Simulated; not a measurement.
Records of electronic-structure calculations.

### VSi2P4 bilayer (AB) in a perpendicular field

The cell holds 14 atoms: 8 P, 4 Si and 2 V. Cell: a = 3.487 Å, b = 3.487 Å, c = 39.359 Å, α = 90.0°, β = 90.0°, γ = 120.0°. Regions: layer 1: VSi2P4, 7 atoms (4 P, 2 Si and 1 V); layer 2: VSi2P4, 7 atoms (4 P, 2 Si and 1 V). Vacuum lies along c.

| Property | Result |
| --- | --- |
| method | plane-wave DFT, PBE+U-D4, built-in PAW (and 1 further level or step) |
| program | unnamed code |
| settings of one run | cutoff 420 eV, 18×18×1 k-mesh, Fermi-Dirac occupations, smearing width 0.05 eV, collinear spin, 2 layers, stack VSi2P4 bilayer (AB), PAW set soft 2, Hubbard terms V d U_eff 4 eV, starting moments on P and V, summing to 1.81 μB |
| cost | 8 runs, 76 min in all on 4 threads of Arm Neoverse V1, shared host (the runs of this entry) |
| notes | The run is spin-polarised, with a total moment of 2.01 μB a cell (absolute 3.58). The program’s warnings: stability check not made and xc potential rough in thin density. Semilocal functionals give gaps that are too small, and excitons are not included. The outer anions sit over the metal atoms, one of several polytypes of such layers and not the lowest for every compound. |
| gap without field | 0.165 eV |
| ionisation energy, upper face | 5.52 eV |
| electron affinity, upper face | 5.36 eV |
| equivalent conductor thickness, atoms held | 22.8 Å |

The induced dipole equals that of a perfect conductor 22.82 Å thick, while the outer atoms lie 21.36 Å apart; an out-of-plane ε follows only once a thickness t is chosen, by 1 − 1/ε = 22.82 Å / t. The gap of 0.17 eV is closed at 0.5 V/Å.

[Hosts, paths, dates, database ids (printed as entryN), source tags and the programs' standing remarks are cut or masked in the printed files.]

[Maps of the electrostatic potential energy from the program leave out the sawtooth potential of an applied field or a dipole correction, so their vacuum need not be flat; planar profiles and work functions include it.]
